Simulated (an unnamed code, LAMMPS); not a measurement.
# Glassy 72SiO2-17Al2O3-6BaO-6ZnO (mol %) (116 atoms): where an added charge goes, part 2 of 4

Aim: add and remove one electron in glassy 72SiO2-17Al2O3-6BaO-6ZnO (mol %) (116 atoms), with atoms held and relaxed, and read trapping energy and localisation.

unnamed code; Kohn-Sham DFT, PBE, PAW (set soft_2), plane waves.

The cell: 26 Si, 12 Al, 2 Ba, 2 Zn and 74 O. The quench rate of 50 K/ps far exceeds what a furnace or splat quench reaches. The starting topology of bonds comes from the classical model. The Brillouin zone is sampled at Γ only, in a cell whose shortest periodic width is 12 Å. Spin–orbit coupling is left out.

So far. Step 2 (Single point at the start): The r.m.s. force at the start is 1.4 eV/Å. Step 3 (Relaxation): The relaxation converged after 12 steps, 10.2 eV below its start, with a largest force component of 0.036 eV/Å.

## Step 4: Single point at the relaxed geometry

The electronic structure is read at the final geometry, in a run of its own.

input.yaml

```yaml
crystal:
  lattice:
    - [11.7816, 0.0, 0.0]
    - [0.0, 11.7816, 0.0]
    - [0.0, 0.0, 11.7816]
  atoms:
    - { symbol: Si, position: [0.35732, 0.03434, 0.72897] }
    - { symbol: Si, position: [0.47622, 0.7839, 0.9961] }
    - { symbol: Si, position: [0.01054, 0.86855, 0.9957] }
    - { symbol: Si, position: [0.87966, 0.03569, 0.83634] }
    - { symbol: Si, position: [0.764, 0.87307, 0.66232] }
    - { symbol: Si, position: [0.2621, 0.85163, 0.89254] }
    [... 104 atom lines left out ...]
    - { symbol: O, position: [0.6817, 0.14111, 0.63404] }
    - { symbol: O, position: [0.33824, 0.79779, 0.99752] }
    - { symbol: O, position: [0.13522, 0.87856, 0.93916] }
    - { symbol: O, position: [0.50864, 0.73263, 0.87347] }
    - { symbol: O, position: [0.63564, 0.80812, 0.67872] }
    - { symbol: O, position: [0.24353, 0.75974, 0.7894] }
kpoints:
  mp_grid: { grid: [1, 1, 1] }
hamiltonian:
  xc: pbe
scf:
  occupations: { method: fixed }
output:
  forces: true
  stress: true
  populations: true
  dos:
    method: { smearing: { sigma: 0.1 } }
    de: 0.1
    projected: { site_lists: { Al: [Al], Ba: [Ba], O: [O], Si: [Si], Zn: [Zn] } }
  eigenvalues: true
  write_density: true
  write_potential: true
  volumetric_format: npy
```

Run with:

```bash
> dft run input.yaml --threads 4 --pin off --max-ram 8192MiB --backend cpu --events-out ev --progress --plain --runs-dir out
```

Numbers of over 12 decimals in the logs are rounded to 6 here.

The log of the run:

```text
[...]
Crystal: 116 atoms, lattice volume = 1635.358 Å³
Basis set: ecut = 420 eV, 31919 PW (Γ), exchange–correlation on 160×160×160 points (8 copies of the dense FFT grid, shifted against one another)
Bands: 430, of which v1, the nominal top of the filled ones, is band 314 counted from 1 (313 counted from 0)
Symmetry: 1 space group operations
[...]
k-points: 1
[...]
SCF iter   1: F=—  HF=-83641.455118 eV  |F-HF|=—  |Δ(HF+E_count)|=         —  Δρ=1.99e-3  dr2=1.46e-1  ethr=1.77e-3  ⟨swp⟩=5.0  Hψ=1688  notcnv=0  defer=114
[...]
SCF iter  10: F=-83641.434292 eV  HF=-83641.434292 eV  |F-HF|=2.72e-8  |Δ(HF+E_count)|=   2.51e-8  Δρ=1.56e-6  dr2=4.08e-8  ethr=1.59e-11  ⟨swp⟩=25.0  Hψ=4475  notcnv=0
SCF 1 converged in 10 iterations: F = -83641.434292 eV  dr2 = 4.08e-8
[...]
WARN: The input density's exchange-correlation potential varies sharply where the density is thin. Do not read a vacuum level from v_tot or v_xc, or from such a field of the output density. On a cell that repeats whose density bears no net charge and no dipole along the vacuum's axis use v_es (v_loc + v_h of the components); [...]
SCF converged after 10 iterations
Free energy (F): -83641.434292 eV
[...]
Internal energy: -83641.434292 eV  (E = F + TS)
E sigma→0 (E₀):  -83641.434292 eV
Fermi energy:    2.971183 eV
[...]
--- Forces (eV/Å), atoms counted from 1 ---
  atom   1  Si     0.00495584     0.00730292     0.00699571
  atom   2  Si    -0.00196574     0.01026003    -0.00255093
  atom   3  Si     0.00838335     0.00506420     0.00834724
  atom   4  Si    -0.00510057     0.00127803     0.01025382
  atom   5  Si     0.00293511     0.01199123    -0.01021384
  atom   6  Si     0.00027667     0.00846129     0.00700139
  atom   7  Si     0.02285869     0.00155610    -0.00654170
  atom   8  Si     0.01757350     0.00153076    -0.01304788
  atom   9  Si    -0.01641432     0.02469277     0.00224226
  atom  10  Si     0.01842518    -0.00484262    -0.00132251
  atom  11  Si    -0.00992040     0.00796522     0.01775460
  atom  12  Si     0.03174289    -0.01886729     0.01008418
  atom  13  Si     0.01957161     0.01328475    -0.01723698
  atom  14  Si    -0.00304112    -0.00539001    -0.00148141
[...]
atom 115  O     -0.00136914    -0.00690818    -0.00151854
  atom 116  O      0.00341108     0.00005620    -0.01173602
  max |Σ_I F_I| component: 5.38e-5 eV/Å
--- Stress (GPa, compression-positive) ---
        0.210335      -1.164655       1.299635
       -1.164655      -0.728207      -0.034590
        1.299639      -0.034587      -0.065608
  P = ⅓ Tr σ = -0.1945 GPa (-1.945 kbar)
--- Band table (eV) ---
[...]
--- Löwdin populations: 116 sites ---
  site symbol       q [e]
     0     Si      2.2453
     1     Si      2.2407
     2     Si      2.2103
[...]
115      O      6.7894
  spilling = 0.012010 (of n_electrons = 628.000000)
```

It took 11 s on 4 threads of AMD EPYC 9R45, shared host; peak memory 2.4 GiB; 40 s of CPU time.

The program notes that the exchange-correlation potential is rough where the density is thin.

The run gave:

```
free energy                                      : -83641.4343 eV
free energy per atom                             : -721.0468 eV/atom
SCF cycles                                       : 10
pressure                                         : -0.1945 GPa
r.m.s. force component                           : 0.01127 eV/Å
longest force                                    : 0.0392 eV/Å
Fermi energy                                     : 2.971 eV
gap (highest filled to lowest empty level) : 3.904 eV
spilling of the projection                       : 0.01201
```

Löwdin charges by element (they lack the spilled electrons, 0.065 e an atom on average):

| element | coordination | atoms | mean charge (e) | spread | least | most |
| --- | --- | --- | --- | --- | --- | --- |
| Al | all | 12 | 1.36 | 0.028 | 1.30 | 1.40 |
| Ba | all | 2 | 1.90 | 0.0148 | 1.89 | 1.92 |
| O | all | 74 | -0.823 | 0.0488 | -1.00 | -0.755 |
| Si | all | 26 | 1.74 | 0.0305 | 1.68 | 1.79 |
| Zn | all | 2 | 1.51 | 0.0249 | 1.48 | 1.53 |

Density of states as counts of states in windows of 1 eV (from the Fermi level), total and the larger projections:

| from (eV) | to (eV) | total | O p | Si p | O s |
| --- | --- | --- | --- | --- | --- |
| -18 | -17 | 56.7 | 0.5 | 7.1 | 44.5 |
| -17 | -16 | 18.3 | 0.2 | 2.1 | 14.6 |
| -16 | -13 | 0.0 | 0.0 | 0.0 | 0.0 |
| -13 | -12 | 0.1 | 0.0 | 0.0 | 0.0 |
| -12 | -11 | 10.3 | 0.2 | 0.0 | 0.1 |
| -11 | -10 | 1.5 | 0.1 | 0.0 | 0.0 |
| -10 | -9 | 4.7 | 3.1 | 0.2 | 0.2 |
| -9 | -8 | 14.0 | 9.3 | 0.6 | 0.6 |
| -8 | -7 | 22.5 | 15.6 | 1.6 | 1.0 |
| -7 | -6 | 29.8 | 21.8 | 3.4 | 0.7 |
| -6 | -5 | 55.9 | 38.0 | 6.2 | 0.9 |
| -5 | -4 | 55.4 | 38.0 | 4.2 | 1.3 |
| -4 | -3 | 62.1 | 52.0 | 3.3 | 1.7 |
| -3 | -2 | 79.8 | 72.2 | 2.3 | 1.3 |
| -2 | -1 | 94.4 | 88.7 | 1.6 | 0.9 |
| -1 | 0 | 44.6 | 42.6 | 0.4 | 0.3 |
| 0 | 1 | 0.8 | 0.8 | 0.0 | 0.0 |
| 1 | 3 | 0.0 | 0.0 | 0.0 | 0.0 |
| 3 | 4 | 1.9 | 0.1 | 0.0 | 0.4 |
| 4 | 5 | 2.4 | 0.2 | 0.1 | 0.3 |

With fixed occupations the program's Fermi level is the highest filled level; weight inside the gap is the broadening of levels at its edges.

Between -26 and -18 eV lie 75 more states.

The levels nearest the highest filled one (over half full), pooled over k-points and spins:

| level less the highest filled one (eV) | occupation |
| --- | --- |
| -0.357 | 2 |
| -0.341 | 2 |
| -0.213 | 2 |
| -0.114 | 2 |
| -0.0595 | 2 |
| 0 | 2 |
| 3.90 | 0 |
| 4.90 | 0 |
| 5.11 | 0 |
| 5.18 | 0 |
| 5.30 | 0 |
| 5.45 | 0 |

Valence density in the bc plane at fractional x = 0.089, with atoms of Si and Al and Zn and O within 0.2 Å of it. It is the smooth field of the valence electrons, not physical close to the nuclei.

Ten steps, logarithmic in the rise over the least value, from '0' (0 e/Å³) to '9' (16 e/Å³), each cell a mean:
```
000000000001111100000000001355420
000000000001344210000000001355420
000000000012699621110000001233210
000000000012699621111100000011000
000000000011344211111222100000000
011100000011211000012444210000000
111110000011110000012444210000000
100011111111110000011222100000000
210013454321110000001111100000122
421124776422222210000123321112456
531114676322355421001135653223677
420001232112466531101236654223566
100000111101244321111123433102333
000000123211111112343111112222210
000001356531122224675310001333210
011112467642234335786310001233210
233322345421233223554210000122111
355431122210011111222110000001011
234332233210000011222210000011111
111112456521000012355320000122210
000012578741000012577520001233310
000001356531000002466420000133210
000000122211000001233200000122100
000000000001110000000000001223210
```
Columns run along b (11.8 Å), rows up along c (11.8 Å). Atoms in or near the plane, at fractional coordinates: Si at (0.85, 0.47), Al at (0.07, 0.65), Zn at (0.42, 0.87), O at (0.96, 0.55), O at (0.25, 0.13), O at (0.22, 0.59), O at (0.57, 0.36).

Electrostatic potential energy in the bc plane at fractional x = 0.089, with atoms of Si and Al and Zn and O within 0.2 Å of it. With pseudopotentials it is smooth inside the atoms' cores, unlike the true potential.

Ten even steps from '0' (-37 eV) to '9' (10 eV), each cell a mean:
```
999999999999988999999999998754689
999999999998644689999999999843699
999999999986200269999999999988999
999999999986200268999999999999999
999999999998644689988778999999999
998999999999988999987657899999999
766678999999999999987657999999998
556657999888899999998888999999998
567657656777789999999999999999998
555566001666789999988998899999743
388887313777754798878884247777300
799999888888731587667873135102322
999999999999977887667898763000378
999999998999988888778999985101589
999999853488866786114899998767899
999987720278643585002899999988999
987752244688755687546899999999999
854510016899888888655689999999889
987620026899999988633689999999999
999875532599999998744789999999999
999998600179999999500599999988999
999999842489999999622799999998999
999999999999999999999999999888899
999999999999999999999999998767789
```
Columns run along b (11.8 Å; values clipped at the 3rd and 97th percentile), rows up along c (11.8 Å). Atoms in or near the plane, at fractional coordinates: Si at (0.85, 0.47), Al at (0.07, 0.65), Zn at (0.42, 0.87), O at (0.96, 0.55), O at (0.25, 0.13), O at (0.22, 0.59), O at (0.57, 0.36).

The highest filled and lowest empty levels differ by 3.90 eV (at Γ alone); a semilocal functional tends to put such gaps too low. In a disordered cell it changes from sample to sample, and tail or defect levels can set it. Mean Löwdin charges: Al +1.36, Ba +1.90, O -0.82, Si +1.74, Zn +1.51 e (they miss 1.2 % of the electrons, so they add up to more than the cell's charge).

## Step 5: An extra electron, atoms held

The electron count changes by one with the atoms held: a vertical process, on a uniform background, with spin and a narrow Fermi–Dirac smearing. Its energy against the neutral cell hangs on the program's zero of potential.

input.yaml

```yaml
crystal:
  lattice:
    - [11.7816, 0.0, 0.0]
    - [0.0, 11.7816, 0.0]
    - [0.0, 0.0, 11.7816]
  atoms:
    [... the 116 atom lines of step 4 ...]
total_charge: -1
kpoints:
  mp_grid: { grid: [1, 1, 1] }
hamiltonian:
  xc: pbe
scf:
  occupations: { method: fermi_dirac, width: 0.01 }
  lower_state_search: "off"
output:
  forces: true
  stress: true
  populations: true
  dos:
    method: { smearing: { sigma: 0.15 } }
    de: 0.1
    projected: { site_lists: { Al: [Al], Ba: [Ba], O: [O], Si: [Si], Zn: [Zn] } }
  eigenvalues: true
  write_density: true
  write_potential: true
  volumetric_format: npy
magnetization:
  spin_polarized: true
  initial_magnetization: 1
```

The log of the run:

```text
[...]
Crystal: 116 atoms, lattice volume = 1635.358 Å³
Basis set: ecut = 420 eV, 31919 PW (Γ), exchange–correlation on 160×160×160 points (8 copies of the dense FFT grid, shifted against one another)
Bands: 431, of which v1, the nominal top of the filled ones, is band 315 counted from 1 (314 counted from 0)
Symmetry: 1 space group operations
[...]
k-points: 1
[...]
Starting moments: Σ|m| = 1 μB on 116 of 116 sites
[...]
SCF iter   1: F=—  HF=-83698.175505 eV  |F-HF|=—  |Δ(HF+E_count)|=         —  Δρ=5.49e-2 (↑5.45e-2 ↓5.49e-2)  dr2=2.12e2  dr2_m=6.60e-2  M=1.000 μB ∫|m|=1.030 μB  β_m=1.00  ethr=3.10e-3  ⟨swp⟩=10.0  Hψ=5212  notcnv=0  defer=146
[...]
spin=Collinear: Resta preconditioning applied to the charge; magnetization (m = ρ↑ − ρ↓) channel mixes plain (no charge-response kernel on spin).
SCF iter   2: F=—  HF=-83650.092994 eV  |F-HF|=—  |Δ(HF+E_count)|=         —  Δρ=2.63e-2 (↑2.62e-2 ↓2.63e-2)  dr2=5.87e1  dr2_m=9.66e-3  M=1.000 μB ∫|m|=1.040 μB  β_m=0.30  ethr=3.10e-3  ⟨swp⟩=3.0  Hψ=1637  notcnv=0  defer=220
[...]
SCF iter   8: F=—  HF=-83634.546551 eV  |F-HF|=—  |Δ(HF+E_count)|=   7.82e-3  Δρ=4.53e-4 (↑4.53e-4 ↓4.33e-4)  dr2=4.81e-3  dr2_m=1.89e-3  M=0.719 μB ∫|m|=0.757 μB  β_m=0.30  ethr=1.73e-6  ⟨swp⟩=3.0  Hψ=1212  notcnv=0  defer=220
[...]
spin-set hold released at iteration 8 (site moments contracting): the magnetisation degrees of freedom join the quasi-Newton model from the next iteration; the mixer history was flushed
SCF iter   9: F=—  HF=-83634.551186 eV  |F-HF|=—  |Δ(HF+E_count)|=   4.63e-3  Δρ=3.45e-4 (↑3.45e-4 ↓3.23e-4)  dr2=3.16e-3  dr2_m=1.10e-3  M=0.681 μB ∫|m|=0.718 μB  β_m=0.65  ethr=7.64e-7  ⟨swp⟩=3.0  Hψ=1206  notcnv=0  defer=220
SCF iter  10: F=—  HF=-83634.559718 eV  |F-HF|=—  |Δ(HF+E_count)|=   8.53e-3  Δρ=9.95e-5 (↑9.95e-5 ↓9.60e-5)  dr2=4.59e-4  dr2_m=9.32e-5  M=0.492 μB ∫|m|=0.522 μB  β_m=0.76  ethr=5.03e-7  ⟨swp⟩=4.0  Hψ=1772  notcnv=0  defer=220
[...]
SCF iter  19: F=-83634.561228 eV  HF=-83634.561228 eV  |F-HF|=4.45e-8  |Δ(HF+E_count)|=   3.21e-7  Δρ=8.87e-7 (↑8.87e-7 ↓8.73e-7)  dr2=5.05e-8  dr2_m=1.38e-9  M=0.002 μB ∫|m|=0.002 μB  β_m=0.81  ethr=1.59e-11  ⟨swp⟩=24.5  Hψ=8344  notcnv=0
SCF iter  20: F=-83634.561228 eV  HF=-83634.561228 eV  |F-HF|=4.13e-9  |Δ(HF+E_count)|=   7.95e-8  Δρ=5.95e-7 (↑5.76e-7 ↓5.95e-7)  dr2=1.87e-8  dr2_m=1.29e-10  M=0.001 μB ∫|m|=0.001 μB  ethr=8.02e-12  ⟨swp⟩=7.0  Hψ=5219  notcnv=0
WARN: the starting moments were not kept: the SCF closed with an absolute magnetisation of 7.0e-4 μB, where they sum to 1 μB in size (116 sites). That is at most 0.1 of that sum. Measured as dr2_m measures the in/out step, that magnetisation stands 2.5e-9 eV from none, [...]
SCF 1 converged in 20 iterations: F = -83634.561228 eV  dr2 = 1.87e-8
[...]
SCF converged after 20 iterations
Magnetization: 0.0007 μB (314.5003 up, 314.4997 down)
Absolute magnetization: 0.0007 μB (∫|ρ↑−ρ↓|, with the PAW one-centre terms)
[...]
Per-site moments (μB) at R_I (Å): [(2.7443214469713855e-7, 0.666376), (7.127853377626068e-7, 0.664899), (3.120659818764173e-7, 0.666677), (2.726720802962716e-7, 0.665582), (4.507057546185415e-7, 0.659956), [...]
Free energy (F): -83634.561228 eV
[...]
Internal energy: -83634.547365 eV  (E = F + TS)
E sigma→0 (E₀):  -83634.554296 eV
Entropy (-TS):   -0.013863 eV (-0.120 meV/atom)
Fermi energy:    6.893280 eV
[...]
Σ components = -83634.561228   (vs F -83634.561228, Δ=0.00e0)
--- Forces (eV/Å), atoms counted from 1 ---
  atom   1  Si     0.02079758     0.04471530    -0.00903167
  atom   2  Si     0.06378146    -0.07080905     0.06783898
  atom   3  Si    -0.03867487    -0.07016215     0.02269785
  atom   4  Si    -0.02178841     0.06415964     0.02523939
[...]
atom 116  O      0.02880669     0.13944437     0.01081231
  max |Σ_I F_I| component: 2.31e-5 eV/Å
--- Stress (GPa, compression-positive) ---
        0.471031      -1.116522       1.223561
       -1.116523      -0.395563      -0.026689
        1.223565      -0.026687       0.209390
  P = ⅓ Tr σ = 0.0950 GPa (0.950 kbar)
--- Band table (eV) ---
[...]
--- Löwdin populations: 116 sites ---
  site symbol       q [e]    m [muB]
     0     Si      2.2512     0.0000
     1     Si      2.2496     0.0000
     2     Si      2.2170     0.0000
[...]
115      O      6.7922     0.0000
  spilling = 0.012082 (of n_electrons = 629.000000)
```

Elapsed: 31 s, on 4 threads; peak memory 3.9 GiB.

The program notes that starting moments were not kept.

An extra electron, atoms held: the energy stands 6.87 eV above that of the reference. An odd electron should give 1 μB; this run ended with the carrier shared between both spins.

The levels nearest the highest filled one (over half full), pooled over k-points and spins:

| level less the highest filled one (eV) | occupation |
| --- | --- |
| -3.94 | 1 |
| -3.94 | 1 |
| 0 | 0.5 |
| 0 | 0.5 |
| 1.03 | 0 |
| 1.03 | 0 |
| 1.23 | 0 |
| 1.23 | 0 |

## Step 6: An extra electron, atoms relaxed

The atoms now respond to the charge; the energy gained comes from screening by the atoms, from trapping if the charge localises, and from any strain left in the reference.

input.yaml, the sections that differ from step 5:

```yaml
output:
  forces: true
relax:
  f_tol: 0.05
  max_steps: 90
# crystal, total_charge, kpoints, hamiltonian, scf, magnetization: as in step 5
```

The log of the run:

```text
[...]
Crystal: 116 atoms, lattice volume = 1635.358 Å³
Basis set: ecut = 420 eV, 31919 PW (Γ), exchange–correlation on 160×160×160 points (8 copies of the dense FFT grid, shifted against one another)
Bands: 431, of which v1, the nominal top of the filled ones, is band 315 counted from 1 (314 counted from 0)
Symmetry: 1 space group operations
[...]
k-points: 1
[...]
Starting moments: Σ|m| = 1 μB on 116 of 116 sites
[...]
SCF iter   1: F=—  HF=-83698.175506 eV  |F-HF|=—  |Δ(HF+E_count)|=         —  Δρ=5.49e-2 (↑5.45e-2 ↓5.49e-2)  dr2=2.12e2  dr2_m=6.60e-2  M=1.000 μB ∫|m|=1.030 μB  β_m=1.00  ethr=3.10e-3  ⟨swp⟩=10.0  Hψ=5212  notcnv=0  defer=146
[...]
SCF iter  16: F=-83634.561221 eV  HF=-83634.561223 eV  |F-HF|=1.57e-6  |Δ(HF+E_count)|=   2.92e-5  Δρ=9.79e-6 (↑8.88e-6 ↓9.79e-6)  dr2=3.14e-6  dr2_m=3.73e-7  M=0.036 μB ∫|m|=0.038 μB  ethr=6.14e-10  ⟨swp⟩=1.0  Hψ=2630  notcnv=0
[...]
SCF 1 converged in 16 iterations: F = -83634.561221 eV  dr2 = 3.14e-6
[...]
relax step   1: F+E_penalty+E_count = -83634.56122134 eV  Δ(F+E_penalty+E_count) = +0.000e0 eV  max|allowed force component| = 2.189e-1 eV/Å  Δτ_max = 0.0000 Å  (16 SCF iters, dr2 threshold 6.25e-5 eV, accepted)
[...]
relax step   2: F+E_penalty+E_count = -83634.57231694 eV  Δ(F+E_penalty+E_count) = -1.110e-2 eV  max|allowed force component| = 1.891e-1 eV/Å  Δτ_max = 0.1070 Å  (12 SCF iters, dr2 threshold 2.99e-6 eV, accepted)
[...]
relax step   3: F+E_penalty+E_count = -83634.58821605 eV  Δ(F+E_penalty+E_count) = -1.590e-2 eV  max|allowed force component| = 8.248e-2 eV/Å  Δτ_max = 0.0312 Å  (14 SCF iters, accepted)
[...]
relax step   4: F+E_penalty+E_count = -83634.59502720 eV  Δ(F+E_penalty+E_count) = -6.811e-3 eV  max|allowed force component| = 4.603e-2 eV/Å  Δτ_max = 0.0160 Å  (7 SCF iters, accepted)
SCF converged after 7 iterations
Magnetization: 0.0003 μB (314.5002 up, 314.4998 down)
Absolute magnetization: 0.0003 μB (∫|ρ↑−ρ↓|, with the PAW one-centre terms)
[...]
Per-site moments (μB) at R_I (Å): [(1.1239576778740464e-7, 0.666279), (2.9385242404038214e-7, 0.664566), (1.323359519939547e-7, 0.666513), (1.1351925516889408e-7, 0.665555), (1.8174482009312648e-7, 0.660402), [...]
Free energy (F): -83634.595027 eV
[...]
Internal energy: -83634.581164 eV  (E = F + TS)
E sigma→0 (E₀):  -83634.588096 eV
Entropy (-TS):   -0.013863 eV (-0.120 meV/atom)
Fermi energy:    6.835774 eV
[...]
--- Forces (eV/Å), atoms counted from 1 ---
  atom   1  Si    -0.00278538    -0.00524100    -0.00908364
  atom   2  Si    -0.00956582    -0.01039868    -0.01381743
  atom   3  Si    -0.00508085    -0.01938345     0.00208288
  atom   4  Si    -0.00586732    -0.01362090    -0.00322126
  atom   5  Si    -0.00294549     0.00101883     0.00035678
  atom   6  Si    -0.00225888    -0.03687107    -0.00515356
  atom   7  Si     0.02036819    -0.00180589     0.00569600
  atom   8  Si     0.02902457    -0.00500493    -0.02076385
  atom   9  Si    -0.00706728    -0.00187905    -0.00156847
  atom  10  Si     0.00386838     0.01303690     0.00138047
  atom  11  Si     0.03351941     0.00465414    -0.02547556
  atom  12  Si     0.01066302    -0.01582344     0.04103291
  atom  13  Si     0.00215558    -0.02804494     0.00120770
  atom  14  Si    -0.00310111    -0.03628246     0.02404655
[...]
atom 115  O      0.00141753     0.00097375    -0.01123821
  atom 116  O     -0.02516689     0.02464951    -0.02359007
  max |Σ_I F_I| component: 2.73e-4 eV/Å
--- Relaxed structure (4 steps of the walk, 4 accepted, 0 SCFs on fresh bases) ---
  F+E_penalty+E_count = -83634.59502720 eV   max|allowed force component| = 4.603e-2 eV/Å
  atoms:
    - { symbol: Si, position: [0.357468, 0.034325, 0.729185] }
    - { symbol: Si, position: [0.475826, 0.783855, 0.996212] }
    - { symbol: Si, position: [0.010277, 0.868972, 0.995573] }
    - { symbol: Si, position: [0.879479, 0.035981, 0.836078] }
[...]
- { symbol: O, position: [0.243601, 0.761173, 0.788921] }
```

Elapsed: 65 s, on 4 threads; peak memory 3.8 GiB; 4.2 min of CPU time.

The relaxation converged after 4 steps, 0.0338 eV below its start, with a largest force component of 0.046 eV/Å.

An extra electron, atoms relaxed: the energy stands 6.84 eV above that of the reference. An odd electron should give 1 μB; this run ended with the carrier shared between both spins.

(Part 2 of 4 ends here.)

[Logs are printed without paths, hosts, clocks, repeated set-up lines and the standing remarks that a program may print on its own settings, such as how far it seeks lower states.]

[Hosts, paths, dates, database ids (printed as entryN), source tags and the programs' standing remarks are cut or masked in the printed files.]
